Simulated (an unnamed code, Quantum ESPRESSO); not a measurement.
# Si chain with one bond drawn out by 0.6 Å: convergence of pwcond's basis, part 2 of 5

Wanted: accuracy against time for the layer-matching basis. The junction: Si chain with one bond drawn out by 0.6 Å.

Quantum ESPRESSO 7.5; plane-wave DFT, PBE, GBRV ultrasoft pseudopotentials; cross-check by the unnamed code with PAW datasets.

So far. Step 2 (SCF with pw.x): The run needed 24 iterations to bring the estimated error under 1e-07 Ry; the largest force on any atom, held or free, is 0.60 eV/Å.

## 3. Cross-check with the unnamed code

As a check, the same structure is run in the unnamed code.

Level of this step: plane-wave DFT, PBE, unnamed-code PAW (unnamed code).

Input file input.yaml:

```yaml
crystal:
  lattice:
    - [7.5, 0.0, 0.0]
    - [0.0, 7.5, 0.0]
    - [0.0, 0.0, 22.6]
  atoms:
    - { symbol: Si, position: [0.5, 0.5, 0.0] }
    - { symbol: Si, position: [0.5, 0.5, 0.0973451327] }
    - { symbol: Si, position: [0.5, 0.5, 0.1946902655] }
    - { symbol: Si, position: [0.5, 0.5, 0.2920353982] }
    - { symbol: Si, position: [0.5, 0.5, 0.389380531] }
    - { symbol: Si, position: [0.5, 0.5, 0.5132743363] }
    - { symbol: Si, position: [0.5, 0.5, 0.610619469] }
    - { symbol: Si, position: [0.5, 0.5, 0.7079646018] }
    - { symbol: Si, position: [0.5, 0.5, 0.8053097345] }
    - { symbol: Si, position: [0.5, 0.5, 0.9026548673] }
kpoints:
  mp_grid: { grid: [1, 1, 4] }
hamiltonian:
  xc: pbe
scf:
  occupations: { method: fermi_dirac, width: 0.1 }
  convergence: { dr2_threshold: 1.0e-08 }
output:
  transmission:
    leads: [[0, 1]]
    e_range: [-2.0, 2.0]
    de: 0.05
    kmesh: [1, 1]
    reduced_basis: true
  write_potential: true
  write_density: true
  volumetric_format: npy
  elf: true
```

Started as:

```
> dft run input.yaml --threads 4 --pin off --max-ram 8192MiB --backend cpu --events-out ev --progress --plain --runs-dir out
```

Numbers of over 12 decimals in the logs are rounded to 6 here.

Log:

```text
Engine: dft, aarch64-unknown-linux-gnu
Pseudopotentials: kind: paw
Pseudopotential: Si, paw, valence charge 4, recommended cutoff 420 eV (normal), Si.paw
Functional definition: PBE
  parameter kappa = 0.804
  parameter beta = 0.066725
  exchange = pbe_x(kappa = kappa, mu = beta*pi^2/3)
  correlation = pbe_c(beta = beta)
Crystal: 10 atoms, lattice volume = 1271.250 Å³
Basis set: ecut = 420 eV, 24875 PW (Γ)
Bands: 30, of which v1, the nominal top of the filled ones, is band 20 counted from 1 (19 counted from 0)
Symmetry: 16 space group operations
Space group: P4/mmm (ITA 123), of the structure as read, at distance tolerance 1.1e-4 Å
k-points: 3 of 4
Non-local potential: Si, projectors of the file, l = 0: 2, l = 1: 2, l = 2: 2
PAW form: soft (Blöchl's): semilocal exchange-correlation on the pseudo side does not see the compensation charge
PAW one-centre angular grid: Si, 110 points (default); XC on 64 Gauss nodes
Initial density: superposition of atomic densities (neutral atoms: chi_scale 0, normalization atom), corrected by the library's trained network
Initial wavefunctions: pseudopotential atomic-orbital guess
Functional: x = pbe(κ = 0.804, μ = 0.219515), c = pbe(β = 0.066725)
SCF iter   1: F=—  HF=-6337.516987 eV  |F-HF|=—  |Δ(HF+E_count)|=         —  Δρ=4.13e-3  dr2=6.44e-1  ethr=1.77e-3  ⟨swp⟩=8.3  Hψ=539  notcnv=0
preconditioner: auto → LDOS  [metal: Δε(μ)=0.128 eV  Ē_g=5.373 eV  σ=0.100 eV  W_gap=0.29  n_scr=74 (ndim 8)  ℏωp=6.6 eV  f_vac=0.569  D(μ)=10.05/eV (n_scr^D=40)  β→1.0]
SCF iter   2: F=—  HF=-6337.492132 eV  |F-HF|=—  |Δ(HF+E_count)|=   2.49e-2  Δρ=1.82e-3  dr2=1.45e-1  ethr=1.61e-3  ⟨swp⟩=3.7  Hψ=188  notcnv=0
SCF iter   3: F=—  HF=-6337.477195 eV  |F-HF|=—  |Δ(HF+E_count)|=   1.49e-2  Δρ=6.97e-4  dr2=4.46e-2  ethr=3.62e-4  ⟨swp⟩=2.3  Hψ=132  notcnv=0
SCF iter   4: F=—  HF=-6337.474425 eV  |F-HF|=—  |Δ(HF+E_count)|=   2.77e-3  Δρ=2.15e-4  dr2=1.54e-3  ethr=1.12e-4  ⟨swp⟩=1.7  Hψ=108  notcnv=0
SCF iter   5: F=—  HF=-6337.474319 eV  |F-HF|=—  |Δ(HF+E_count)|=   1.06e-4  Δρ=7.38e-5  dr2=1.60e-4  ethr=3.84e-6  ⟨swp⟩=2.0  Hψ=131  notcnv=0
SCF iter   6: F=—  HF=-6337.474330 eV  |F-HF|=—  |Δ(HF+E_count)|=   1.05e-5  Δρ=2.17e-5  dr2=1.46e-5  ethr=4.01e-7  ⟨swp⟩=1.7  Hψ=117  notcnv=0
SCF iter   7: F=—  HF=-6337.474332 eV  |F-HF|=—  |Δ(HF+E_count)|=   1.78e-6  Δρ=6.90e-6  dr2=2.28e-6  ethr=3.65e-8  ⟨swp⟩=2.3  Hψ=158  notcnv=0
SCF iter   8: F=—  HF=-6337.474176 eV  |F-HF|=—  |Δ(HF+E_count)|=   1.55e-4  Δρ=1.86e-6  dr2=7.06e-8  ethr=5.70e-9  ⟨swp⟩=2.3  Hψ=147  notcnv=0
SCF iter   9: F=—  HF=-6337.474177 eV  |F-HF|=—  |Δ(HF+E_count)|=   1.09e-7  Δρ=5.61e-7  dr2=1.01e-8  ethr=2.50e-11  ⟨swp⟩=6.0  Hψ=319  notcnv=0
SCF iter  10: F=-6337.474177 eV  HF=-6337.474177 eV  |F-HF|=2.00e-11  |Δ(HF+E_count)|=  1.18e-11  Δρ=9.61e-8  dr2=2.69e-10  ethr=2.50e-11  ⟨swp⟩=2.0  Hψ=157  notcnv=0
SCF 1 converged in 10 iterations: F = -6337.474177 eV  dr2 = 2.69e-10
  greatest PAW one-centre occupation: 0.725 electrons in one spin orbital (limit 2), on the Si atom at site 5 (counted from 0), in its partial waves of l = 0
transmission: 29 of 174 steps passed
transmission: 58 of 174 steps passed
[...]
transmission: 174 of 174 steps passed
WARN: The output density's exchange-correlation potential varies sharply where the density is thin. Do not read a vacuum level from v_tot or v_xc, or from such a field of the output density. On a cell that repeats whose density bears no net charge and no dipole along the vacuum's axis use v_es (v_loc + v_h of the components); under efield.dipole_correction with no amplitude use v_es + v_field, which holds any externa [...]
SCF converged after 10 iterations
Free energy (F): -6337.474177 eV
Harris-Foulkes:  -6337.474177 eV  (|F-HF|=2.00e-11)
Internal energy: -6337.146873 eV  (E = F + TS)
E sigma→0 (E₀):  -6337.310525 eV
Entropy (-TS):   -0.327304 eV (-32.730 meV/atom)
Fermi energy:    -3.281579 eV
--- Per-component energies (eV) ---
  E_band       = -288.571015
  E_kinetic    = 368.871007
  E_local      = -1725.004695  (includes V_loc(G=0)·N_el)
  E_nonlocal   = 264.321452
  E_hartree    = 629.509536
  E_xc         = -529.511723
  E_vxc        = -435.759556  (∫ρ·V_xc dr)
  E_paw        = -5122.959826  (= ΣΔE_a)
  E_vpaw       = -20.018377  (= ΣTr[D̂ρ^β])
  E_aug_tail   = 0.000073  (compensation charges beyond the density's cutoff)
  E_ewald      = -222.372697
  E_smearing   = -0.327304  (= −TS)
  E_closure    = 0.000000  (closes the sum)
  Σ components = -6337.474177   (vs F -6337.474177, Δ=0.00e0)
--- Band table (eV) ---
  k-point 0: bands = [... 16 lower, -4.1559, -3.5353, -3.5353, -3.3353, -3.3353, -2.8989, -2.3102, -2.2720, ... 6 higher]
  k-point 1: bands = [... 16 lower, -4.0945, -3.6779, -3.6779, -3.2780, -3.1598, -3.1598, -2.4874, -2.4874, ... 6 higher]
  k-point 2: bands = [... 16 lower, -4.0179, -3.7922, -3.7922, -3.5958, -2.9773, -2.9773, -2.6957, -2.6957, ... 6 higher]
--- Transmission ---
  basis      : 497 plane waves across, 29 finite elements along
  points     : 1, standing for a mesh of 1 x 1
  energies   : 81 from -2.000000 to 2.000000 eV about the Fermi level, 0.050000 eV apart; the leads are filled to 0.000000 eV, and channels, transmission and decay are at 0.000000 eV
  crystal 0  : Si1, at the sites [0, 1], period 2.2000 Å, over 22.00 Å; its Hamiltonian steps by up to 38.7 meV: too much for a lead, lay more layers or, if its atoms are ordered, name the step of that order
    offset         : up to 0.0000 Å between an atom of the period and one for which it stands
    channels       : 3.000000e0 a spin
    conductance    : none, the energies end too early or step too widely for 300 K: set another output.transmission.e_range or a lower de, or, where they end at an eighth of basis.ecutwfc, a higher one
  junction   : crystal 0 to crystal 0, -0.40 to 20.00 Å
    transmission   : 1.923460e0 a spin
    error estimate : 2.760062e-5 a spin from the reduction of the transverse basis, at the most 2.787613e-5 at -0.700000 eV
    conductance    : none, the energies end too early or step too widely for 300 K: set another output.transmission.e_range or a lower de, or, where they end at an eighth of basis.ecutwfc, a higher one
```

Elapsed: 27 s, on 4 threads of Arm Neoverse V2, shared host; peak memory 1.2 GiB.

Read from the output:

- free energy: -6337.4742 eV
- energy at zero smearing: -6337.3105 eV
- smearing term TS: 0.3273 eV
- Fermi energy: -3.282 eV
- symmetry operations: 16
- transmission at the Fermi level, one spin: 1.923
- lead channels at the Fermi level, one spin: 3
- step of the lead's Hamiltonian over a period: 38.7 meV

Per spin. Table of transmission by energy, zero at the Fermi level:

energy (eV), transmission and a bar:
```
   -2.000       0.00 
   -1.800       0.00 
   -1.600       0.00 
   -1.400       0.00 
   -1.200       0.15 ##
   -1.000       0.42 ######
   -0.800       0.89 ##############
   -0.600       1.30 ####################
   -0.400       1.65 #########################
   -0.200       1.86 ############################
    0.000       1.92 #############################
    0.200       1.91 #############################
    0.400       1.87 ############################
    0.600       1.83 ############################
    0.800       1.82 ############################
    1.000       1.83 ############################
    1.200       1.85 ############################
    1.400       1.88 #############################
    1.600       1.91 #############################
    1.800       1.94 ##############################
    2.000       1.97 ##############################
```

Per spin. Open channels against energy, zero at the Fermi level:

```
energy (eV)  open channels
      -2.00              0
      -1.90              0
      -1.80              0
      -1.70              0
      -1.55              0
      -1.45              0
      -1.35              2
      -1.25              2
      -1.15              2
      -1.05              2
      -0.90              3
      -0.80              3
      -0.70              3
      -0.60              3
      -0.50              3
      -0.40              3
      -0.25              3
      -0.15              3
      -0.05              3
       0.00              3
       0.05              3
       0.15              3
       0.25              3
       0.40              3
       0.50              3
       0.60              3
       0.70              3
       0.80              3
       0.90              3
       1.05              3
       1.15              3
       1.25              3
       1.35              3
       1.45              3
       1.55              3
       1.70              3
       1.80              3
       1.90              3
       2.00              3
```

Electrostatic potential energy in the ca plane at fractional y = 0.500, with atoms of Si within 0.2 Å of it. With pseudopotentials it is smooth inside the atoms' cores, unlike the true potential.

Values in eV, 11 rows by 16 columns, each cell a mean:
```
  2   2   2   2   2   2   2   2   2   2   2   2   2   2   2   2
  2   2   2   2   2   2   2   2   2   2   2   2   2   2   2   2
  1   1   1   1   1   1   1   1   1   1   1   1   1   1   1   1
 -3  -1  -4   0  -2  -3  -1  -3  -1  -4  -1  -4  -1  -3  -2  -2
-29 -16 -35  -5 -22 -29 -16 -35 -12 -37 -12 -35 -16 -29 -22 -22
-46 -28 -53  -8 -36 -46 -28 -53 -21 -57 -21 -53 -28 -46 -37 -37
-18 -10 -23  -3 -14 -19 -10 -22  -7 -24  -7 -22 -10 -19 -14 -14
 -1   0  -1   0  -1  -1   0  -1   0  -1   0  -1   0  -1   0   0
  2   2   1   1   1   1   2   2   2   1   2   1   2   1   1   1
  2   2   2   2   2   2   2   2   2   2   2   2   2   2   2   2
  2   2   2   2   2   2   2   2   2   2   2   2   2   2   2   2
```
Columns run along c (16.0 Å, from fractional 0.29 to 1.00 of the cell; values clipped at the 3rd and 97th percentile), rows up along a (7.5 Å). Atoms in or near the plane, at fractional coordinates: Si at (0.00, 0.50), Si at (0.39, 0.50), Si at (0.51, 0.50), Si at (0.61, 0.50), Si at (0.71, 0.50), Si at (0.81, 0.50), Si at (0.90, 0.50).

ELF in the ca plane at fractional y = 0.500, with atoms of Si within 0.2 Å of it. It is the smooth field of the valence electrons, not physical close to the nuclei.

Values, 11 rows by 16 columns, each cell a mean:
```
0.01 0.01 0.01 0.00 0.00 0.01 0.01 0.01 0.00 0.01 0.00 0.01 0.00 0.01 0.00 0.00
0.13 0.09 0.10 0.03 0.07 0.10 0.11 0.11 0.06 0.09 0.07 0.10 0.08 0.09 0.08 0.08
0.44 0.31 0.42 0.13 0.33 0.37 0.37 0.42 0.28 0.39 0.29 0.41 0.32 0.37 0.33 0.33
0.74 0.61 0.78 0.39 0.69 0.68 0.67 0.72 0.61 0.72 0.62 0.73 0.64 0.70 0.66 0.66
0.69 0.72 0.74 0.66 0.80 0.66 0.77 0.61 0.79 0.59 0.79 0.61 0.75 0.66 0.71 0.71
0.59 0.67 0.65 0.74 0.78 0.56 0.72 0.48 0.80 0.44 0.79 0.48 0.71 0.56 0.63 0.63
0.75 0.72 0.80 0.60 0.81 0.72 0.77 0.70 0.77 0.69 0.77 0.70 0.76 0.72 0.74 0.74
0.67 0.53 0.70 0.30 0.60 0.61 0.59 0.65 0.52 0.65 0.53 0.66 0.56 0.62 0.58 0.58
0.34 0.23 0.31 0.09 0.23 0.27 0.28 0.31 0.20 0.28 0.21 0.30 0.23 0.27 0.24 0.24
0.07 0.05 0.06 0.01 0.04 0.05 0.06 0.06 0.03 0.05 0.04 0.06 0.04 0.05 0.04 0.04
0.00 0.00 0.00 0.00 0.00 0.00 0.00 0.00 0.00 0.00 0.00 0.00 0.00 0.00 0.00 0.00
```
Columns run along c (16.0 Å, from fractional 0.29 to 1.00 of the cell), rows up along a (7.5 Å). Atoms in or near the plane, at fractional coordinates: Si at (0.00, 0.50), Si at (0.39, 0.50), Si at (0.51, 0.50), Si at (0.61, 0.50), Si at (0.71, 0.50), Si at (0.81, 0.50), Si at (0.90, 0.50).

(Continued in part 3 of 5.)

[Logs are printed without paths, hosts, clocks, repeated set-up lines and the standing remarks that a program may print on its own settings, such as how far it seeks lower states.]

[Hosts, paths, dates, database ids (printed as entryN), source tags and the programs' standing remarks are cut or masked in the printed files.]

[Maps of the electrostatic potential energy from the unnamed code leave out the sawtooth potential of an applied field or a dipole correction, so their vacuum need not be flat; planar profiles and work functions include it.]
